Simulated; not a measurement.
# Converging the field response of a KCaF3 (001), KF faces film, part 3 of 3

Which settings does the induced dipole of a KCaF3 (001), KF faces film need, and which can be cut?

Plane-wave DFT, PBE, built-in PAW (the session's first sound run).

So far, equivalent conductor thickness p/(ε₀AE) (Å): step 2 (run, setting first choice, PBE) 5.88; step 16 (run, box 26.8 Å (run 6), PBE) 5.87; step 17 (single point, box 26.8 Å (run 6), PBE) 5.88; step 18 (run, box 26.8 Å (run 7), PBE) 5.88; step 19 (LDA) 5.94.

## 20. Run, box 26.8 Å (run 8)

This step: plane-wave DFT, r2SCAN, built-in PAW.

The input, input.yaml:

```yaml
crystal:
  lattice:
    - [4.38, 0.0, 0.0]
    - [0.0, 4.38, 0.0]
    - [0.0, 0.0, 26.76]
  atoms:
    - { symbol: K, position: [0.0, 0.0, 0.33632287] }
    - { symbol: F, position: [0.5, 0.5, 0.33632287] }
    - { symbol: Ca, position: [0.5, 0.5, 0.418161435] }
    - { symbol: F, position: [0.0, 0.5, 0.418161435] }
    - { symbol: F, position: [0.5, 0.0, 0.418161435] }
    - { symbol: K, position: [0.0, 0.0, 0.5] }
    - { symbol: F, position: [0.5, 0.5, 0.5] }
    - { symbol: Ca, position: [0.5, 0.5, 0.581838565] }
    - { symbol: F, position: [0.0, 0.5, 0.581838565] }
    - { symbol: F, position: [0.5, 0.0, 0.581838565] }
    - { symbol: K, position: [0.0, 0.0, 0.66367713] }
    - { symbol: F, position: [0.5, 0.5, 0.66367713] }
kpoints:
  mp_grid: { grid: [6, 6, 1] }
hamiltonian:
  xc: r2scan
scf:
  occupations: { method: fixed }
  convergence: { dr2_threshold: 1.0e-10 }
efield:
  axis: 3
  dipole_correction: true
  ramp_position: 0.97
  ramp_width: 0.06
  amplitude: 0.1
output:
  write_potential: true
  write_density: true
  volumetric_format: npy
```

Started as:

```bash
$ dft run input.yaml --threads 4 --pin off --max-ram 6144MiB --backend cpu --events-out ev --progress --plain --runs-dir out
```

Numbers of over 12 decimals in the logs are rounded to 6 here.

Output:

```text
[...]
Crystal: 12 atoms, lattice volume = 513.375 Å³
Basis set: ecut = 500 eV, 12953 PW (Γ), exchange–correlation on 128×128×800 points (64 copies of the dense FFT grid, shifted against one another)
Bands: 60, of which v1, the nominal top of the filled ones, is band 48 counted from 1 (47 counted from 0)
Symmetry: 8 space group operations
k-points: 10 of 36
[...]
k-point 0: bands = [... 44 lower, -3.4929, -3.1256, -3.0881, -3.0881, 2.2721, 2.9968, 3.1318, 4.0944, ... 8 higher]
  k-point 1: bands = [... 44 lower, -3.4943, -3.1550, -3.1040, -3.0800, 2.5003, 3.2298, 3.3829, 4.3557, ... 8 higher]
  k-point 2: bands = [... 44 lower, -3.4666, -3.1579, -3.1352, -3.0867, 3.1589, 3.8985, 4.0709, 5.0639, ... 8 higher]
  k-point 9: bands = [... 44 lower, -3.3480, -3.1524, -3.0534, -3.0534, 5.7523, 5.7523, 5.8787, 6.2474, ... 8 higher]
[key lines of the parts left out:]
SCF converged after 11 iterations
Free energy (F): -13960.519735 eV
Fermi energy:    -3.053438 eV
Dipole field:    D = 0.021045 V/Å  (p = 0.059706 e·Å, saw-weighted, corrected)
```

It took 13 s on 4 threads of Intel Xeon 6975P-C (Granite Rapids), shared host; peak memory 1.8 GiB; 50 s of CPU time.

The dipole corresponds to a conductor 5.632 Å thick, -4.19 % from the first choice, at 1.7 times its CPU time.

## 21. Single point, box 26.8 Å (run 8)

This step: plane-wave DFT, PBE, norm-conserving.

input.yaml, as its differences from that of step 20:

```diff
@@ -21,3 +21,4 @@
 hamiltonian:
-  xc: r2scan
+  xc: pbe
+  pseudopotentials: { kind: nc }
 scf:
```

Output:

```text
[...]
Crystal: 12 atoms, lattice volume = 513.375 Å³
Basis set: ecut = 1320 eV, 55747 PW (Γ)
Bands: 60, of which v1, the nominal top of the filled ones, is band 48 counted from 1 (47 counted from 0)
Symmetry: 8 space group operations
k-points: 10 of 36
[...]
k-point 0: bands = [... 44 lower, -3.0137, -2.6757, -2.6343, -2.6343, 1.9283, 2.6701, 2.9370, 3.9232, ... 8 higher]
  k-point 1: bands = [... 44 lower, -3.0236, -2.7079, -2.6508, -2.6249, 2.1599, 2.9162, 3.1698, 4.2057, ... 8 higher]
  k-point 2: bands = [... 44 lower, -2.9880, -2.7078, -2.6830, -2.6302, 2.8143, 3.5884, 3.8396, 4.9180, ... 8 higher]
  k-point 9: bands = [... 44 lower, -2.8406, -2.7017, -2.5971, -2.5971, 5.2600, 5.3366, 5.3366, 5.8524, ... 8 higher]
[key lines of the parts left out:]
SCF converged after 13 iterations
Free energy (F): -9218.727317 eV
Fermi energy:    -2.597101 eV
Dipole field:    D = 0.021953 V/Å  (p = 0.062282 e·Å, saw-weighted, corrected)
```

Elapsed: 53 s, on 4 threads; peak memory 4.1 GiB; 3.4 min of CPU time.

The dipole corresponds to a conductor 5.875 Å thick, -0.05 % from the first choice, at 7.0 times its CPU time.

## 22. Single point, box 26.8 Å (run 9)

This step: plane-wave DFT, PBE, JTH PAW.

input.yaml, as its differences from that of step 21:

```diff
@@ -22,3 +22,3 @@
   xc: pbe
-  pseudopotentials: { kind: nc }
+  pseudopotentials: { kind: paw, source: jth }
 scf:
```

Output:

```text
[...]
k-point 0: bands = [... 44 lower, -3.0340, -2.6965, -2.6526, -2.6526, 1.9117, 2.6545, 2.9180, 3.9051, ... 8 higher]
  k-point 1: bands = [... 44 lower, -3.0431, -2.7276, -2.6688, -2.6440, 2.1433, 2.9006, 3.1508, 4.1875, ... 8 higher]
  k-point 2: bands = [... 44 lower, -3.0073, -2.7275, -2.7006, -2.6491, 2.7978, 3.5729, 3.8205, 4.9002, ... 8 higher]
  k-point 9: bands = [... 44 lower, -2.8598, -2.7222, -2.6152, -2.6152, 5.2432, 5.3205, 5.3205, 5.8372, ... 8 higher]
[key lines of the parts left out:]
SCF converged after 13 iterations
Free energy (F): -13924.020360 eV
Fermi energy:    -2.615175 eV
Dipole field:    D = 0.021915 V/Å  (p = 0.062175 e·Å, saw-weighted, corrected)
```

Run time: 53 s. Hardware: 4 threads; peak memory 5 GiB.

The dipole corresponds to a conductor 5.864 Å thick, -0.23 % from the first choice, at 7.0 times its CPU time.

## 23. Side by side

Times are for 4 threads of Intel Xeon 6975P-C (Granite Rapids), shared host. The series side by side:

```tsv
no.	setting	equivalent conductor thickness p/(ε₀AE) (Å)	time	memory (GiB)
1	first choice	5.878	7.8 s	1.0
2	cutoff 250 eV	5.826	3.5 s	0.63
3	cutoff 330 eV	5.871	5.3 s	0.79
4	cutoff 600 eV	5.879	14 s	1.6
5	mesh 1x1	6.409	1.4 s	0.45
6	mesh 2x2	5.890	2.1 s	0.72
7	mesh 3x3	5.878	3.1 s	0.71
8	mesh 12x12	5.878	21 s	1.4
9	vacuum 10 Å	5.876	5 s	0.79
10	vacuum 14 Å	5.878	6.4 s	0.92
11	vacuum 26 Å	5.878	10 s	1.3
12	field 0.005 V/Å	5.878	7.4 s	1.0
13	field 0.03 V/Å	5.877	7.9 s	1.0
14	field 0.3 V/Å	5.882	7.4 s	1.0
15	SCF threshold 1e-04 eV	5.871	7 s	1.0
16	SCF threshold 1e-06 eV	5.877	7.6 s	1.0
17	SCF threshold 1e-08 eV	5.878	7.4 s	1.0
18	LDA, built-in PAW (420 eV)	5.941	7.4 s	1.0
19	r2SCAN, built-in PAW (500 eV)	5.632	13 s	1.8
20	PBE, norm-conserving (1320 eV)	5.875	53 s	4.1
21	PBE, JTH PAW (1500 eV)	5.864	53 s	5.0
```

## 24. Summary of results

```json
{
 "equivalent conductor thickness, first choice": "5.878 Å",
 "equivalent conductor thickness, cutoff 600 eV": "5.879 Å",
 "equivalent conductor thickness, mesh 1x1": "6.409 Å",
 "equivalent conductor thickness, vacuum 26 Å": "5.878 Å",
 "equivalent conductor thickness, LDA, built-in PAW (420 eV)": "5.941 Å",
 "equivalent conductor thickness, r2SCAN, built-in PAW (500 eV)": "5.632 Å"
}
```

What this shows: The first choice gives 5.88 Å. Numerical settings off by more than 1 % against it: mesh 1x1 (+9.0 %). The cheapest single change that stays within 0.5 % is mesh 2x2, at 24 % of the CPU time. Functionals and files move it by +1.1 % (LDA, built-in PAW (420 eV)), -4.2 % (r2SCAN, built-in PAW (500 eV)), -0.1 % (PBE, norm-conserving (1320 eV)) and -0.2 % (PBE, JTH PAW (1500 eV)). The film is symmetric and its atoms are held, so the dipole is the electronic response to the field alone. Times of a few seconds on a shared host rank the settings only roughly. In 2 runs of the series (cutoff 250 eV and vacuum 10 Å) the program warns that electrons reach the sawtooth's ramp, which makes dipole and work function less sure.

[Logs are printed without paths, hosts, clocks, repeated set-up lines and the standing remarks that a program may print on its own settings, such as how far it seeks lower states.]

[Hosts, paths, dates, database ids (printed as entryN), source tags and the programs' standing remarks are cut or masked in the printed files.]

[Maps of the electrostatic potential energy from the program leave out the sawtooth potential of an applied field or a dipole correction, so their vacuum need not be flat; planar profiles and work functions include it.]
